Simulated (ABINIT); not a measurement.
# Calculated records

```xyz
2
Lattice="3.645 0.000 0.000 0.000 3.645 0.000 0.000 0.000 3.645" Properties=species:S:1:pos:R:3 pbc="T T T" subject="YNb (Pm-3m): zone-centre phonons" method="DFT PBE, scalar-relativistic, plane waves, JTH PAW pseudopotentials" program="ABINIT 10.8.3" settings_of_one_run="cutoff 18 Ha, 8×8×8 k-mesh, nonlocal form spherical harmonics, fermi-dirac occupations, smearing width 0.01 Ha, q point (0, 0, 0), tolvrs 1.00e-10" notes="The structure was built from a prototype and need not be the compound’s stable phase. In a metal the frequencies hang on the k mesh and the smearing, most of all near Kohn anomalies." space_group_after_relaxation="Pm-3m" volume_per_atom="24.2 Å³" highest_optical_zone_centre_mode_no_lo_to_term="169.4 cm⁻¹" imaginary_optical_modes_at_the_zone_centre_no_q_mesh_in_this_session="none"
Nb    0.000    0.000    0.000
Y     1.823    1.823    1.823
```

Measured cost of this study's runs, whether or not they are used above (ABINIT, PBE, YNb, 2 atoms), on shared hosts:

| run | k-mesh | cutoff | hardware | wall time |
| --- | --- | --- | --- | --- |
| single point | 6×6×6 | 18 Ha | 4 MPI ranks of Intel Xeon at 2.50GHz (Skylake/Cascade Lake) | 30 s |
| relax cell and atoms | 4×4×4 | 20 Ha | 4 MPI ranks of Intel Xeon at 2.50GHz (Skylake/Cascade Lake) | 88 s |
| relax cell and atoms | 8×8×8 | 24 Ha | 4 MPI ranks of Intel Xeon at 2.50GHz (Skylake/Cascade Lake) | 4.5 min |
| single point | 8×8×8 | 18 Ha | 4 MPI ranks of Intel Xeon at 2.50GHz (Skylake/Cascade Lake) | 57 s |
| zone-centre linear response | 8×8×8 | 18 Ha | 4 MPI ranks of Intel Xeon at 2.50GHz (Skylake/Cascade Lake) | 3.8 min |
| zone-centre analysis | 8×8×8 | 18 Ha | 1 thread of Intel Xeon at 2.50GHz (Skylake/Cascade Lake) | 0.99 s |

Each time is that of one step. Some steps read the files of earlier runs, which need not all be listed here.

[Host names and launcher messages were left out of these logs when they were recorded.]

[Logs are printed without paths, hosts, clocks, repeated set-up lines and the standing remarks that a program may print on its own settings, such as how far it seeks lower states.]

[Hosts, paths, dates, database ids (printed as entryN), source tags and the programs' standing remarks are cut or masked in the printed files.]
